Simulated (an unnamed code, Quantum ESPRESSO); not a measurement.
# LuBi (Fm-3m): electron–phonon coupling with Quantum ESPRESSO, part 2 of 3

Each step names its level of theory.

So far. Step 2 (Relaxation): The largest force is now zero by symmetry and the largest stress component 0.0045 GPa, small enough for phonons. The relaxed cell has a = 6.134 Å (conventional setting).

### 4. Second program, ground state

ph.x needs a tightly converged ground state on the same k mesh; the cell is that of the step before.

This step: DFT PBEsol, scalar-relativistic, plane waves, PseudoDojo norm-conserving pseudopotentials (Quantum ESPRESSO 7.5).

Contents of pw.in:

```
&CONTROL
  calculation = 'scf'
  prefix      = 'x'
  outdir      = './tmp'
  pseudo_dir  = './pseudo'
  tprnfor     = .true.
  tstress     = .true.
/
&SYSTEM
  ibrav       = 0
  nat         = 2
  ntyp        = 2
  ecutwfc     = 100.0
  ecutrho     = 400.0
  occupations = 'smearing'
  smearing    = 'fd'
  degauss     = 0.00734986
  nbnd        = 31
/
&ELECTRONS
  conv_thr    = 1.0d-11
  mixing_beta = 0.5
/
ATOMIC_SPECIES
 Lu    174.9668  Lu.upf
 Bi    208.9804  Bi.upf
CELL_PARAMETERS angstrom
     0.000000000    3.067210972    3.067210972
     3.067210972    0.000000000    3.067210972
     3.067210972    3.067210972    0.000000000
ATOMIC_POSITIONS crystal
 Lu     0.500000000   0.500000000   0.500000000
 Bi     0.000000000   0.000000000   0.000000000
K_POINTS automatic
 6 6 6 0 0 0
```

Run with:

```
> OMP_NUM_THREADS=1 mpirun -n 4 pw.x -nk 4 -in pw.in > pw.x.log
```

What it wrote:

```text
Program PWSCF v.7.5

     This program is part of the open-source Quantum ESPRESSO suite
     for quantum simulation of materials; please cite
         "P. Giannozzi et al., J. Phys.:Condens. Matter 21 395502 (2009);
         "P. Giannozzi et al., J. Phys.:Condens. Matter 29 465901 (2017);
         "P. Giannozzi et al., J. Chem. Phys. 152 154105 (2020);
     in publications or presentations arising from this work. More details at

     Message from routine setup:
     using ibrav=0 with symmetry is DISCOURAGED, use correct ibrav instead

     G-vector sticks info
     --------------------
     sticks:   dense  smooth     PW     G-vecs:    dense   smooth      PW
     Sum        1843    1843    517                52393    52393    7943

     Using Slab Decomposition

     bravais-lattice index     =            0
     lattice parameter (alat)  =       8.1970  a.u.
     unit-cell volume          =     389.4552 (a.u.)^3
     number of atoms/cell      =            2
     number of atomic types    =            2
     number of electrons       =        40.00
     number of Kohn-Sham states=           31
     kinetic-energy cutoff     =     100.0000  Ry
     charge density cutoff     =     400.0000  Ry
     scf convergence threshold =      1.0E-11
     mixing beta               =       0.5000
     number of iterations used =            8  plain     mixing
     Exchange-correlation= PBESOL
                           (   1   4  10   8   0   0   0)

     celldm(1)=   8.197049  celldm(2)=   0.000000  celldm(3)=   0.000000
     celldm(4)=   0.000000  celldm(5)=   0.000000  celldm(6)=   0.000000

     crystal axes: (cart. coord. in units of alat)
               a(1) = (   0.000000   0.707107   0.707107 )
               a(2) = (   0.707107   0.000000   0.707107 )
               a(3) = (   0.707107   0.707107   0.000000 )

     reciprocal axes: (cart. coord. in units 2 pi/alat)
               b(1) = ( -0.707107  0.707107  0.707107 )
               b(2) = (  0.707107 -0.707107  0.707107 )
               b(3) = (  0.707107  0.707107 -0.707107 )

     PseudoPot. # 1 for Lu read from file:
     ./pseudo/Lu.upf
     Pseudo is Norm-conserving + core correction, Zval = 25.0
     Using radial grid of 2008 points,  8 beta functions with:
                l(1) =   0
                l(2) =   0
                l(3) =   1
                l(4) =   1
                l(5) =   2
                l(6) =   2
                l(7) =   3
                l(8) =   3

     PseudoPot. # 2 for Bi read from file:
     ./pseudo/Bi.upf
     Pseudo is Norm-conserving + core correction, Zval = 15.0
     Using radial grid of 1472 points,  6 beta functions with:
                l(1) =   0
                l(2) =   0
                l(3) =   1
                l(4) =   1
                l(5) =   2
                l(6) =   2

     atomic species   valence    mass     pseudopotential
     Lu               25.00   174.96680     Lu( 1.00)
     Bi               15.00   208.98040     Bi( 1.00)

     48 Sym. Ops., with inversion, found

   Cartesian axes

     site n.     atom                  positions (alat units)
         1        Lu     tau(   1) = (   0.7071068   0.7071068   0.7071068  )
         2        Bi     tau(   2) = (   0.0000000   0.0000000   0.0000000  )

     number of k points=    16  Fermi-Dirac smearing, width (Ry)=  0.0073
                       cart. coord. in units 2pi/alat
        k(    1) = (   0.0000000   0.0000000   0.0000000), wk =   0.0092593
        k(    2) = (   0.1178511   0.1178511  -0.1178511), wk =   0.0740741
        k(    3) = (   0.2357023   0.2357023  -0.2357023), wk =   0.0740741
        k(    4) = (  -0.3535534  -0.3535534   0.3535534), wk =   0.0370370
        k(    5) = (   0.2357023   0.0000000  -0.0000000), wk =   0.0555556
        k(    6) = (   0.3535534   0.1178511  -0.1178511), wk =   0.2222222
        k(    7) = (  -0.2357023  -0.4714045   0.4714045), wk =   0.2222222
        k(    8) = (  -0.1178511  -0.3535534   0.3535534), wk =   0.2222222
        k(    9) = (   0.0000000  -0.2357023   0.2357023), wk =   0.1111111
        k(   10) = (   0.4714045   0.0000000  -0.0000000), wk =   0.0555556
        k(   11) = (  -0.1178511  -0.5892557   0.5892557), wk =   0.2222222
        k(   12) = (  -0.0000000  -0.4714045   0.4714045), wk =   0.1111111
        k(   13) = (  -0.7071068   0.0000000   0.0000000), wk =   0.0277778
        k(   14) = (  -0.2357023  -0.4714045   0.7071068), wk =   0.2222222
        k(   15) = (  -0.1178511  -0.3535534   0.5892557), wk =   0.2222222
        k(   16) = (  -0.7071068   0.2357023   0.0000000), wk =   0.1111111

     Dense  grid:    52393 G-vectors     FFT dimensions: (  54,  54,  54)

     Initial potential from superposition of free atoms

     starting charge      39.9955, renormalised to      40.0000
     Starting wfcs are   26 randomized atomic wfcs +    5 random wfcs

     Self-consistent Calculation

     iteration #  1     ecut=   100.00 Ry     beta= 0.50
     Davidson diagonalization with overlap
     ethr =  1.00E-02,  avg # of iterations =  5.0

     Threshold (ethr) on eigenvalues was too large:
     Diagonalizing with lowered threshold

     Davidson diagonalization with overlap
     ethr =  1.20E-04,  avg # of iterations =  3.4

     total energy              =    -656.87509004 Ry
     estimated scf accuracy    <       0.04863027 Ry

     iteration #  2     ecut=   100.00 Ry     beta= 0.50
     Davidson diagonalization with overlap
     ethr =  1.22E-04,  avg # of iterations =  2.4

     total energy              =    -656.88416531 Ry
     estimated scf accuracy    <       0.00428047 Ry

     iteration #  3     ecut=   100.00 Ry     beta= 0.50
     Davidson diagonalization with overlap
     ethr =  1.07E-05,  avg # of iterations =  2.9

     total energy              =    -656.88481553 Ry
     estimated scf accuracy    <       0.00073403 Ry

     iteration #  4     ecut=   100.00 Ry     beta= 0.50
     Davidson diagonalization with overlap
     ethr =  1.84E-06,  avg # of iterations =  1.6

     total energy              =    -656.88486971 Ry
     estimated scf accuracy    <       0.00003123 Ry

     iteration #  5     ecut=   100.00 Ry     beta= 0.50
     Davidson diagonalization with overlap
     ethr =  7.81E-08,  avg # of iterations =  1.9

     total energy              =    -656.88487209 Ry
     estimated scf accuracy    <       0.00000349 Ry

     iteration #  6     ecut=   100.00 Ry     beta= 0.50
     Davidson diagonalization with overlap
     ethr =  8.73E-09,  avg # of iterations =  2.0

     total energy              =    -656.88487250 Ry
     estimated scf accuracy    <       0.00000009 Ry

     iteration #  7     ecut=   100.00 Ry     beta= 0.50
     Davidson diagonalization with overlap
     ethr =  2.31E-10,  avg # of iterations =  2.1

     total energy              =    -656.88487253 Ry
     estimated scf accuracy    <          9.4E-09 Ry

     iteration #  8     ecut=   100.00 Ry     beta= 0.50
     Davidson diagonalization with overlap
     ethr =  2.34E-11,  avg # of iterations =  2.0

     total energy              =    -656.88487253 Ry
     estimated scf accuracy    <          8.0E-11 Ry

     iteration #  9     ecut=   100.00 Ry     beta= 0.50
     Davidson diagonalization with overlap
     ethr =  2.00E-13,  avg # of iterations =  3.9

     total energy              =    -656.88487253 Ry
     estimated scf accuracy    <          2.0E-10 Ry

     iteration # 10     ecut=   100.00 Ry     beta= 0.50
     Davidson diagonalization with overlap
     ethr =  2.00E-13,  avg # of iterations =  2.0

     End of self-consistent calculation

          k = 0.0000 0.0000 0.0000 (  6615 PWs)   bands (ev):

   -43.1735 -13.7941 -13.7941 -13.7941  -8.5267  -8.5267  -8.4616  -8.4616
    -8.4616   1.8646   8.2146   8.2305   8.2305   8.2305   8.2567   8.2567
     8.2567  14.6592  14.6592  14.6592  14.8355  14.8355  14.8355  15.6942
    15.6942  15.8623  19.9666  24.2414  24.2414  24.2415  26.4132

          k = 0.1179 0.1179-0.1179 (  6573 PWs)   bands (ev):

   -43.1733 -13.8092 -13.8000 -13.8000  -8.5159  -8.5159  -8.4592  -8.4580
    -8.4580   2.1375   8.2176   8.2280   8.2385   8.2385   8.2529   8.2529
     8.2569  12.0274  13.2925  13.2925  15.0877  15.2590  15.2590  17.3647
    17.3647  18.3514  20.7500  22.3791  23.2221  23.2221  26.5581

          k = 0.2357 0.2357-0.2357 (  6573 PWs)   bands (ev):

   -43.1728 -13.8390 -13.8115 -13.8115  -8.4946  -8.4946  -8.4542  -8.4506
    -8.4506   2.7988   8.2235   8.2321   8.2449   8.2449   8.2574   8.2575
     8.2575   9.6929  12.2022  12.2022  15.4523  16.0270  16.0270  18.3766
    19.4317  19.4317  21.5562  21.5562  22.2824  23.5950  26.4909

          k =-0.3536-0.3536 0.3536 (  6550 PWs)   bands (ev):

   -43.1725 -13.8538 -13.8173 -13.8173  -8.4840  -8.4840  -8.4517  -8.4468
    -8.4468   3.2283   8.2266   8.2414   8.2414   8.2577   8.2680   8.2680
     8.2801   8.6572  11.8199  11.8199  16.4370  16.6068  16.6068  16.6696
    19.7633  19.7633  21.4339  21.4339  24.2163  25.4644  26.2027

          k = 0.2357 0.0000-0.0000 (  6571 PWs)   bands (ev):

   -43.1732 -13.8160 -13.7992 -13.7992  -8.5239  -8.5075  -8.4639  -8.4544
    -8.4544   2.2075   8.2187   8.2353   8.2353   8.2378   8.2523   8.2540
     8.2540  11.6528  13.4330  13.4330  14.2820  15.8814  16.0486  16.4976
    16.4976  20.1082  21.1328  21.4028  23.2319  23.2319  26.6469

          k = 0.3536 0.1179-0.1179 (  6575 PWs)   bands (ev):

   -43.1728 -13.8341 -13.8098 -13.8073  -8.5119  -8.4970  -8.4619  -8.4482
[...]
18.1140  19.3317  21.4531  22.5338  22.6823  24.2653  26.0053

          k =-0.2357-0.4714 0.4714 (  6559 PWs)   bands (ev):

[...]
18.6657  19.3265  21.5563  22.4638  23.4261  25.4013  26.5450

          k =-0.1179-0.3536 0.3536 (  6570 PWs)   bands (ev):

[...]
18.0209  20.2384  21.7212  21.8339  23.1375  25.2823  25.4171

          k = 0.0000-0.2357 0.2357 (  6563 PWs)   bands (ev):

[...]
19.1763  19.5748  21.3964  21.8397  22.0978  23.9231  25.6370

          k = 0.4714 0.0000-0.0000 (  6534 PWs)   bands (ev):

[...]
17.4328  18.4075  23.2462  23.4812  23.4812  24.5004  25.9476

          k =-0.1179-0.5893 0.5893 (  6583 PWs)   bands (ev):

[...]
17.6493  18.3121  22.5931  23.8681  24.0190  25.7540  25.7992

          k =-0.0000-0.4714 0.4714 (  6605 PWs)   bands (ev):

[...]
18.6434  18.9516  22.2526  22.3319  24.1412  24.8252  26.1283

          k =-0.7071 0.0000 0.0000 (  6526 PWs)   bands (ev):

[...]
17.3666  18.3937  24.1506  24.2397  25.0252  25.1979  25.1979

          k =-0.2357-0.4714 0.7071 (  6578 PWs)   bands (ev):

[...]
-8.4422   3.0368   8.2284   8.2331   8.2409   8.2449   8.2533   8.2627
     8.2654   9.8462  11.6019  11.9629  15.2037  16.2349  16.8246  17.3514
    18.2129  19.3351  21.7292  22.0649  24.8232  25.0804  25.9970

          k =-0.1179-0.3536 0.5893 (  6596 PWs)   bands (ev):

   -43.1723 -13.8377 -13.8245 -13.8202  -8.5148  -8.4903  -8.4518  -8.4509
    -8.4394   3.2286   8.2297   8.2307   8.2400   8.2443   8.2600   8.2612
     8.2750   9.7893  11.0591  11.7207  15.5256  16.0905  16.8473  17.7009
    17.9872  19.7823  21.9546  22.8467  22.9971  25.2444  26.2637

          k =-0.7071 0.2357 0.0000 (  6614 PWs)   bands (ev):

   -43.1723 -13.8335 -13.8233 -13.8201  -8.5254  -8.4988  -8.4612  -8.4440
    -8.4364   3.1842   8.2302   8.2320   8.2357   8.2400   8.2567   8.2588
     8.2691  10.4962  11.2483  11.3790  15.0829  15.9273  16.8378  17.3664
    17.7387  19.2303  23.0061  23.0548  23.3493  25.3863  26.1942

     the Fermi energy is    13.5576 ev

!    total energy              =    -656.88487253 Ry
     estimated scf accuracy    <          8.7E-13 Ry
     smearing contrib. (-TS)   =      -0.00104555 Ry
     internal energy E=F+TS    =    -656.88382698 Ry

     The total energy is F=E-TS. E is the sum of the following terms:
     one-electron contribution =    -346.52909765 Ry
     hartree contribution      =     213.07153070 Ry
     xc contribution           =    -116.74243142 Ry
     ewald contribution        =    -406.68382861 Ry

     convergence has been achieved in  10 iterations

     Forces acting on atoms (cartesian axes, Ry/au):

     atom    1 type  1   force =     0.00000000    0.00000000   -0.00000000
     atom    2 type  2   force =     0.00000000   -0.00000000   -0.00000000

     Total force =     0.000000     Total SCF correction =     0.000000

     Computing stress (Cartesian axis) and pressure

          total   stress  (Ry/bohr**3)                   (kbar)     P=        0.67
   0.00000453  -0.00000000  -0.00000000            0.67       -0.00       -0.00
  -0.00000000   0.00000453  -0.00000000           -0.00        0.67       -0.00
  -0.00000000  -0.00000000   0.00000453           -0.00       -0.00        0.67

     Writing all to output data dir ./tmp/x.save/ :
     XML data file, charge density, pseudopotentials, collected wavefunctions

   JOB DONE.
```

Numbers from this step:

```yaml
pressure: 0.067 GPa
```

With these potentials, mesh and smearing the cell is at 0.067 GPa.

[end of part 2 of 3]

[Logs are printed without paths, hosts, clocks, repeated set-up lines and the standing remarks that a program may print on its own settings, such as how far it seeks lower states.]

[Hosts, paths, dates, database ids (printed as entryN), source tags and the programs' standing remarks are cut or masked in the printed files.]
